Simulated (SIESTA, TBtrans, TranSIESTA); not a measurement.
# Green-function transport: Rh chain with one Se atom in line

Aim: how much does the transmission of Rh chain with one Se atom in line hang on the level of theory, and what does each level cost? The current runs along the third cell vector; the first and last atoms are layers of the leads.

Calculated with SIESTA 5.4.2, TranSIESTA 5.4.2 and TBtrans 5.4.2; PBE, numerical atomic orbitals (DZP), PseudoDojo norm-conserving files converted to PSML; other levels are named step by step, in the first sound run; inputs show where later runs differ.

### 1. The structure

The cell holds 13 atoms: 12 Rh and 1 Se. Its edges and angles: a = 9.000 Å, b = 9.000 Å, c = 29.851 Å, α = 90.0°, β = 90.0°, γ = 90.0°. Regions: left electrode layer, 4 atoms (4 Rh); scattering region, 5 atoms (4 Rh and 1 Se); right electrode layer, 4 atoms (4 Rh). Vacuum lies along a and b. The structure's axis is c.

As a file:

```xyz
13
Lattice="9.0000 0.0000 0.0000 0.0000 9.0000 0.0000 0.0000 0.0000 29.8514" Properties=species:S:1:pos:R:3
Rh    4.5000    4.5000    1.1500
Rh    4.5000    4.5000    3.4500
Rh    4.5000    4.5000    5.7500
Rh    4.5000    4.5000    8.0500
Rh    4.5000    4.5000   10.3500
Rh    4.5000    4.5000   12.6500
Se    4.5000    4.5000   14.9257
Rh    4.5000    4.5000   17.2014
Rh    4.5000    4.5000   19.5014
Rh    4.5000    4.5000   21.8014
Rh    4.5000    4.5000   24.1014
Rh    4.5000    4.5000   26.4014
Rh    4.5000    4.5000   28.7014
```

### 2. One principal layer of the lead

The half-infinite leads enter through self-energies, which come from the Hamiltonian of one bulk principal layer. This run also gives the lead's Fermi level, to which the junction is matched.

Contents of ELEC.fdf:

```
SystemLabel ELEC
NumberOfAtoms 4
NumberOfSpecies 2
%block ChemicalSpeciesLabel
  1 45 Rh
  2 34 Se
%endblock ChemicalSpeciesLabel
LatticeConstant 1.0 Ang
%block LatticeVectors
  9.000000 0.000000 0.000000
  0.000000 9.000000 0.000000
  0.000000 0.000000 9.200000
%endblock LatticeVectors
AtomicCoordinatesFormat Ang
%block AtomicCoordinatesAndAtomicSpecies
  4.500000 4.500000 1.150000 1
  4.500000 4.500000 3.450000 1
  4.500000 4.500000 5.750000 1
  4.500000 4.500000 8.050000 1
%endblock AtomicCoordinatesAndAtomicSpecies
XC.Functional GGA
XC.Authors PBE
PAO.BasisSize DZP
PAO.EnergyShift 0.01 Ry
PAO.SplitNorm 0.15
Mesh.Cutoff 300 Ry
ElectronicTemperature 300 K
Spin non-polarized
MaxSCFIterations 200
SCF.MustConverge true
SCF.DM.Tolerance 0.0001
SCF.H.Tolerance 0.001 eV
SCF.Mixer.Method Pulay
SCF.Mixer.Weight 0.1
SCF.Mixer.History 10
WriteMullikenPop 1
%block kgrid.MonkhorstPack
  1 0 0 0.0
  0 1 0 0.0
  0 0 34 0.0
%endblock kgrid.MonkhorstPack
Diag.ParallelOverK true
TS.HS.Save true
TS.DE.Save true
```

Run with:

```sh
$ OMP_NUM_THREADS=1 mpirun -n 2 siesta ELEC.fdf > dzp.lead.out
```

The program printed:

```text
[set-up: chosen lines alone; mixer, timer, moment and ruler lines and repeats of a warning are left out throughout]
                           *  WELCOME TO SIESTA  *
reinit: Reading from file ELEC.fdf
reinit: System Label: ELEC
Semicore shell(s) with  8 electrons included in the valence for Rh
Semicore shell(s) with 10 electrons included in the valence for Se
%block PAO.Basis                 # Define Basis set
# WARNING: This information might be incomplete!
Rh                    5                    # Species label, number of l-shells
 n=4   0   1                         # n, l, Nzeta
   2.635
   1.000
 n=5   0   2                         # n, l, Nzeta
   7.297      5.403
   1.000      1.000
 n=4   1   1                         # n, l, Nzeta
   2.985
   1.000
 n=5   1   1                         # n, l, Nzeta
   7.297
   1.000
 n=4   2   2                         # n, l, Nzeta
   4.772      3.173
   1.000      1.000
Se                    4                    # Species label, number of l-shells
 n=4   0   2                         # n, l, Nzeta
   4.566      3.195
   1.000      1.000
 n=4   1   2                         # n, l, Nzeta
   5.831      4.139
   1.000      1.000
 n=3   2   1                         # n, l, Nzeta
   2.360
   1.000
 n=4   2   1                         # n, l, Nzeta
   5.831
   1.000
%endblock PAO.Basis
siesta: System type = chain
initatomlists: Number of atoms, orbitals, and projectors:      4    76    72
redata: Spin configuration                          = none
redata: Mesh Cutoff                                 =   300.0000 Ry
redata: Max. number of SCF Iter                     =      200
Total number of electrons:    68.000000
siesta: k-grid: Number of k-points = 18
Attempting to read DM from file... Failed...
InitMesh: MESH = 96 x 96 x 96 = 884736
InitMesh: Mesh cutoff (required, used) =   300.000   300.932 Ry
[...]
iscf     Eharris(eV)        E_KS(eV)     FreeEng(eV)     dDmax    Ef(eV) dHmax(eV)
   scf:    1   -12689.250920   -12729.294446   -12729.349849  0.916475 -1.941440 15.388353
   scf:    2   -12747.011998   -12738.956691   -12739.012101  0.333310 -2.906261 10.044135
   scf:    3   -12748.065227   -12745.464365   -12745.506834  0.426179 -4.528003  1.297705
   scf:    4   -12745.477396   -12745.616903   -12745.673533  0.132783 -4.814184  1.395687
   scf:    5   -12745.717790   -12745.669670   -12745.727175  0.013336 -4.754460  1.105866
   scf:    6   -12745.752911   -12745.714826   -12745.773998  0.025674 -4.614372  0.775534
   scf:    7   -12745.763047   -12745.756429   -12745.816103  0.037892 -4.442841  0.058986
   scf:    8   -12745.755816   -12745.756141   -12745.815935  0.001568 -4.438094  0.074008
   scf:    9   -12745.756749   -12745.756478   -12745.816224  0.001652 -4.446105  0.037992
   scf:   10   -12745.756755   -12745.756656   -12745.816329  0.001849 -4.454797  0.000420
mix: Pulay -- inversion failed, > SVD [rank/size] 4 / 9
   scf:   11   -12745.756645   -12745.756650   -12745.816329  0.000079 -4.454454  0.000914
SCF Convergence by DM+H criterion
max |DM_out - DM_in|         :     0.0000793594
max |H_out - H_in|      (eV) :     0.0009142547
SCF cycle converged after 11 iterations
[...]
siesta: E_KS(eV) =           -12745.7567
[...]
Max    0.000001    constrained
[...]
siesta: Final energy (eV):
siesta:  Band Struct. =   -2075.971768
siesta:       Kinetic =    4264.429095
siesta:       Hartree =    9994.917903
siesta:         Edftu =       0.000000
siesta:       Eso     =       0.000000
siesta:    Ext. field =       0.000000
siesta:         Exch. =   -1936.137886
siesta:         Corr. =    -117.299869
siesta:     Bulk bias =       0.000000
siesta:   Exch.-corr. =   -2053.437755
siesta:  Ion-electron =  -24631.561484
siesta:       Ion-ion =    -320.104409
siesta:       Ekinion =       0.000000
siesta: D3 dispersion =       0.000000
siesta:         Total =  -12745.756650
siesta:         Fermi =      -4.454454
[...]
WARNING: BASIS_ENTHALPY and BASIS_HARRIS_ENTHALPY files are deprecated. They will be removed in future releases.
[...]
Mulliken Atomic Populations:
Atom #   charge [q] valence [e]  Species
     1    -0.000000   17.000000  Rh
     2    -0.000000   17.000000  Rh
     3     0.000000   17.000000  Rh
     4     0.000000   17.000000  Rh
--------------------
 Total     0.000000
[...]
Job completed
Job completed
```

Elapsed: 8.3 s, on 2 MPI ranks of Arm Neoverse V1, shared host; peak memory 0.46 GiB.

This step gave:

- free energy: -12745.8163 eV
- Fermi energy: -4.454 eV
- orbitals: 76
- largest coupling past the next principal layer: 0 eV

SIESTA lists orbital radii in bohr. The longest on the lead's atoms, 7.30 bohr, is 3.86 Å, so two such orbitals overlap up to 7.72 Å; the nearest atoms of layers two apart are 11.50 Å apart. The projectors of the pseudopotentials let the Hamiltonian reach a little farther than the overlap.

The open system couples each principal layer to its neighbours alone. The stored Hamiltonian has no element past the next layer.

### 3. The junction at zero bias, case PBE, DZP

This step: PBE, numerical atomic orbitals (DZP), PseudoDojo norm-conserving files converted to PSML; open system by non-equilibrium Green functions (TranSIESTA 5.4.2).

The scattering region is made self-consistent with the leads attached; the density comes from a contour in the complex plane, and the charge is free to flow in or out.

Contents of DEV.fdf:

```
SystemLabel DEV
NumberOfAtoms 13
NumberOfSpecies 2
%block ChemicalSpeciesLabel
  1 45 Rh
  2 34 Se
%endblock ChemicalSpeciesLabel
LatticeConstant 1.0 Ang
%block LatticeVectors
  9.000000 0.000000 0.000000
  0.000000 9.000000 0.000000
  0.000000 0.000000 29.851400
%endblock LatticeVectors
AtomicCoordinatesFormat Ang
%block AtomicCoordinatesAndAtomicSpecies
  4.500000 4.500000 1.150000 1
  4.500000 4.500000 3.450000 1
  4.500000 4.500000 5.750000 1
  4.500000 4.500000 8.050000 1
  4.500000 4.500000 10.350000 1
  4.500000 4.500000 12.650000 1
  4.500000 4.500000 14.925700 2
  4.500000 4.500000 17.201400 1
  4.500000 4.500000 19.501400 1
  4.500000 4.500000 21.801400 1
  4.500000 4.500000 24.101400 1
  4.500000 4.500000 26.401400 1
  4.500000 4.500000 28.701400 1
%endblock AtomicCoordinatesAndAtomicSpecies
XC.Functional GGA
XC.Authors PBE
PAO.BasisSize DZP
PAO.EnergyShift 0.01 Ry
PAO.SplitNorm 0.15
Mesh.Cutoff 300 Ry
ElectronicTemperature 300 K
Spin non-polarized
MaxSCFIterations 200
SCF.MustConverge true
SCF.DM.Tolerance 0.002
SCF.H.Tolerance 0.03 eV
TS.SCF.DM.Tolerance 0.0001
TS.SCF.H.Tolerance 2.205e-04 Ry
SCF.Mixer.Method Pulay
SCF.Mixer.Weight 0.1
SCF.Mixer.History 10
WriteMullikenPop 1
%block kgrid.MonkhorstPack
  1 0 0 0.0
  0 1 0 0.0
  0 0 6 0.0
%endblock kgrid.MonkhorstPack
%block TS.Elecs
  Left
  Right
%endblock TS.Elecs
%block TS.Elec.Left
  HS ELEC.TSHS
  DM-init bulk
  chemical-potential Left
  semi-inf-direction -A3
  electrode-position 1
  bulk true
  Eta 0.0001 eV
  Out-of-core true
  tbt.Out-of-core false
%endblock TS.Elec.Left
%block TS.Elec.Right
  HS ELEC.TSHS
  DM-init bulk
  chemical-potential Right
  semi-inf-direction +A3
  electrode-position end -1
  bulk true
  Eta 0.0001 eV
  Out-of-core true
  tbt.Out-of-core false
%endblock TS.Elec.Right
%block TS.ChemPots
  Left
  Right
%endblock TS.ChemPots
%block TS.ChemPot.Left
  mu V/2
  contour.eq
    begin
      C-Left
      T-Left
    end
%endblock TS.ChemPot.Left
%block TS.Contour.C-Left
  part circle
  from -100.0 eV + V/2 to -10 kT + V/2
  points 40
  method g-legendre
%endblock TS.Contour.C-Left
%block TS.Contour.T-Left
  part tail
  from prev to inf
  points 10
  method g-fermi
%endblock TS.Contour.T-Left
%block TS.ChemPot.Right
  mu -V/2
  contour.eq
    begin
      C-Right
      T-Right
    end
%endblock TS.ChemPot.Right
%block TS.Contour.C-Right
  part circle
  from -100.0 eV - V/2 to -10 kT - V/2
  points 40
  method g-legendre
%endblock TS.Contour.C-Right
%block TS.Contour.T-Right
  part tail
  from prev to inf
  points 10
  method g-fermi
%endblock TS.Contour.T-Right
TS.Elecs.Neglect.Principal true
TS.Contours.Eq.Pole 2.5 eV
%block TS.Contours.nEq
  neq
%endblock TS.Contours.nEq
%block TS.Contour.nEq.neq
  part line
  from -|V|/2 - 5 kT to |V|/2 + 5 kT
  delta 0.02 eV
  method mid-rule
%endblock TS.Contour.nEq.neq
SaveElectrostaticPotential true
DM.UseSaveDM true
SolutionMethod transiesta
TS.Voltage 0 eV
TS.SCF.dQ.Converge false
TS.Contours.nEq.Eta 0.005 eV
```

Run with:

```sh
$ OMP_NUM_THREADS=1 mpirun -n 2 siesta DEV.fdf > dzp.scf0.out
```

The program printed:

```text
[set-up: chosen lines alone; mixer, timer, moment and ruler lines and repeats of a warning are left out throughout]
                           *  WELCOME TO SIESTA  *
reinit: Reading from file DEV.fdf
reinit: System Label: DEV
Semicore shell(s) with  8 electrons included in the valence for Rh
Semicore shell(s) with 10 electrons included in the valence for Se
# WARNING: This information might be incomplete!
siesta: System type = chain
initatomlists: Number of atoms, orbitals, and projectors:     13   246   234
redata: Spin configuration                          = none
redata: Mesh Cutoff                                 =   300.0000 Ry
redata: Max. number of SCF Iter                     =      200
Total number of electrons:   220.000000
siesta: k-grid: Number of k-points = 4
ts: Voltage                                         =    0.0000 Volts
ts: Electronic temperature                          =  300.000000 K
ts: Solution method                                 =    BTD
ts:           >> Electrodes <<
ts: >> Left
ts:   Semi-infinite direction for electrode         = negative wrt. E3
ts:   Chemical shift                                =    0.000000 eV
ts:   Electronic temperature                        =  300.000000 K
ts:   Bulk H, S in electrode region                 =    T
ts: >> Right
ts:   Semi-infinite direction for electrode         = positive wrt. E3
ts:   Chemical shift                                =    0.000000 eV
ts:   Electronic temperature                        =  300.000000 K
ts:   Bulk H, S in electrode region                 =    T
ts:            >> Residual contour <<
ts:    Number of poles                              =   16
ts:          >> Equilibrium contour <<
 Left principal cell is perfect!
 Right principal cell is perfect!
Attempting to read DM, EDM from TSDE file... Failed...
Attempting to read DM from file... Failed...
transiesta: Initialization run using siesta
InitMesh: MESH = 96 x 96 x 320 = 2949120
InitMesh: Mesh cutoff (required, used) =   300.000   314.456 Ry
[...]
iscf     Eharris(eV)        E_KS(eV)     FreeEng(eV)     dDmax    Ef(eV) dHmax(eV)
   scf:    1   -41304.333440   -41465.510566   -41465.683068  1.100284 -1.965898 18.845959
   scf:    2   -39407.357056   -40859.200252   -40859.229138  2.474735 -2.095660162.195072
   scf:    3   -41454.768175   -41186.108603   -41186.206112  0.445488 -2.447138115.935219
   scf:    4   -40832.058247   -41388.632687   -41388.763600  1.716578 -3.375911 41.332353
   scf:    5   -40921.467454   -41238.086213   -41238.182500  1.025081 -4.590273 84.341987
   scf:    6   -41413.727658   -41350.663746   -41350.782722  0.548002 -4.390440 68.322267
   scf:    7   -41277.573789   -41321.853478   -41321.956135  0.207249 -4.697042 73.690776
   scf:    8   -41366.226254   -41345.155408   -41345.269374  0.110480 -4.715707 71.375461
   scf:    9   -41437.146869   -41394.340591   -41394.471339  0.153055 -4.709430 63.209197
   scf:   10   -41530.022736   -41521.208365   -41521.375971  0.532524 -4.674979 16.950226
   scf:   11   -41485.668731   -41506.993472   -41507.158614  0.180430 -4.650730 16.086739
   scf:   12   -41486.971306   -41499.022486   -41499.174781  0.152458 -4.693120 23.125507
[... 43 further cycles ...]
ts-scf:    5   -51579.121649   -51580.194081   -51580.194081  0.038477 -4.561576  2.258829
ts-q:         D        E1        C1        E2        C2         dQ
ts-q:    83.282    67.223     0.813    67.223     0.813  0.131E+00
ts-scf:    6   -51580.107543   -51580.151071   -51580.151071  0.008868 -4.561576  1.578815
ts-q:    83.069    67.223     0.814    67.223     0.814 -0.813E-01
ts-scf:    7   -51578.175944   -51579.269404   -51579.269404  0.036635 -4.561576  1.078511
ts-q:    82.942    67.223     0.811    67.223     0.812 -0.214E+00
ts-scf:    8   -51577.668823   -51578.530168   -51578.530168  0.021977 -4.561576  1.807291
ts-q:    83.160    67.223     0.808    67.223     0.810 -0.141E-03
ts-scf:    9   -51580.365812   -51579.525062   -51579.525062  0.034340 -4.561576  0.983726
ts-q:    83.175    67.223     0.809    67.223     0.809  0.153E-01
ts-scf:   10   -51579.771118   -51579.666701   -51579.666701  0.012827 -4.561576  0.202256
ts-q:    83.106    67.223     0.810    67.223     0.809 -0.526E-01
ts-scf:   11   -51578.982699   -51579.347914   -51579.347914  0.019339 -4.561576  1.095939
ts-q:    83.153    67.223     0.809    67.223     0.810 -0.484E-02
ts-scf:   12   -51579.737987   -51579.564737   -51579.564737  0.020904 -4.561576  0.265544
ts-q:    83.143    67.223     0.810    67.223     0.810 -0.152E-01
ts-scf:   13   -51579.493941   -51579.531676   -51579.531676  0.005890 -4.561576  0.124305
ts-q:    83.159    67.223     0.810    67.223     0.810  0.123E-02
ts-scf:   14   -51579.669852   -51579.601032   -51579.601032  0.002938 -4.561576  0.088803
ts-q:    83.153    67.223     0.810    67.223     0.810 -0.506E-02
ts-scf:   15   -51579.544100   -51579.572789   -51579.572789  0.001198 -4.561576  0.004367
ts-q:    83.152    67.223     0.810    67.223     0.810 -0.563E-02
ts-scf:   16   -51579.568778   -51579.570797   -51579.570797  0.000093 -4.561576  0.002560
SCF Convergence by DM+H criterion
max |DM_out - DM_in|         :     0.0000928231
max |H_out - H_in|      (eV) :     0.0025595101
     Q(TS) - Q(dev)          :    -0.0056256791
SCF cycle converged after 16 iterations
[...]
siesta: E_KS(eV) =           -41534.2444
[...]
Max    1.215984    constrained
[...]
Max    1.215984    constrained
[...]
transiesta: Charge distribution, target =    220.00000
Total charge                  [Q]  :    219.99437
Device                        [D]  :     83.15222
Left                          [E1] :    67.22252
Left                 / device [C1] :     0.80982
Right                         [E2] :    67.22252
Right                / device [C2] :     0.80982
Other                         [O]  :      0.77748
Excess charge                [dQ]  : -5.62568E-03
[...]
siesta: Final energy (eV):
siesta:  Band Struct. =   -6822.274242
siesta:       Kinetic =   14939.463907
siesta:       Hartree =   32452.342940
siesta:         Edftu =       0.000000
siesta:       Eso     =       0.000000
siesta:    Ext. field =       0.000000
siesta:         Exch. =   -6434.566420
siesta:         Corr. =    -385.692194
siesta:     Bulk bias =       0.000000
siesta:   Exch.-corr. =   -6820.258614
siesta:  Ion-electron =  -81106.504839
siesta:       Ion-ion =    -999.287783
siesta:       Ekinion =       0.000000
siesta: D3 dispersion =       0.000000
siesta:         Total =  -41534.244389
ts:         E-dN  =       0.000000
ts:     Band Stru =   -2671.823396
ts:       Kinetic =    6417.257927
ts:      Ion-elec =  -82629.625267
ts:         Total =  -51579.570797
siesta:         Fermi =      -4.561576
siesta: Atomic forces (eV/Ang):
siesta:      1    0.000000    0.000000    0.015633
siesta:      2   -0.000000   -0.000000   -0.004400
siesta:      3    0.000000    0.000000   -0.166218
siesta:      4   -0.000000   -0.000000    0.277837
siesta:      5   -0.000000   -0.000000   -0.045225
siesta:      6    0.000000   -0.000000   -1.215984
siesta:      7    0.000000   -0.000000   -0.000125
siesta:      8   -0.000000   -0.000000    1.215648
siesta:      9    0.000000   -0.000000    0.045364
siesta:     10    0.000000    0.000000   -0.277696
siesta:     11   -0.000000   -0.000000    0.166281
siesta:     12    0.000000    0.000000    0.004460
siesta:     13   -0.000000    0.000000   -0.015577
siesta: ----------------------------------------
siesta:    Tot    0.000000    0.000000   -0.000001
[...]
WARNING: BASIS_ENTHALPY and BASIS_HARRIS_ENTHALPY files are deprecated. They will be removed in future releases.
[...]
Mulliken Atomic Populations:
Atom #   charge [q] valence [e]  Species
     1    -0.000000   17.000000  Rh
     2     0.000002   16.999998  Rh
     3     0.002992   16.997008  Rh
     4    -0.019163   17.019163  Rh
     5    -0.003256   17.003256  Rh
     6    -0.083310   17.083310  Rh
     7     0.211185   15.788815  Se
     8    -0.083357   17.083357  Rh
     9    -0.003299   17.003299  Rh
    10    -0.019161   17.019161  Rh
    11     0.002992   16.997008  Rh
    12     0.000002   16.999998  Rh
    13     0.000000   17.000000  Rh
--------------------
 Total     0.005626
[...]
dhscf: Vacuum level (max, mean) =    0.155482    0.074911 eV
[...]
Job completed
Job completed
```

It took 1.8 min on 2 MPI ranks; peak memory 0.81 GiB.

Numbers from this step:

```
orbitals                         : 246
excess charge of the open region : -0.00563 e
```

The open region is not held to a fixed charge; it ends 0.0056 electron under neutrality, which is small. The largest force on an atom between the electrode layers and over 3 Å from them is 1.2 eV/Å, so this geometry lies well off its minimum at this level.

(Continued in part 2 of 4.)

[Logs are printed without paths, hosts, clocks, repeated set-up lines and the standing remarks that a program may print on its own settings, such as how far it seeks lower states.]

[Hosts, paths, dates, database ids (printed as entryN), source tags and the programs' standing remarks are cut or masked in the printed files.]

[The hand estimate by Mott's formula is printed only where it lies within 25 % of the full integral.]
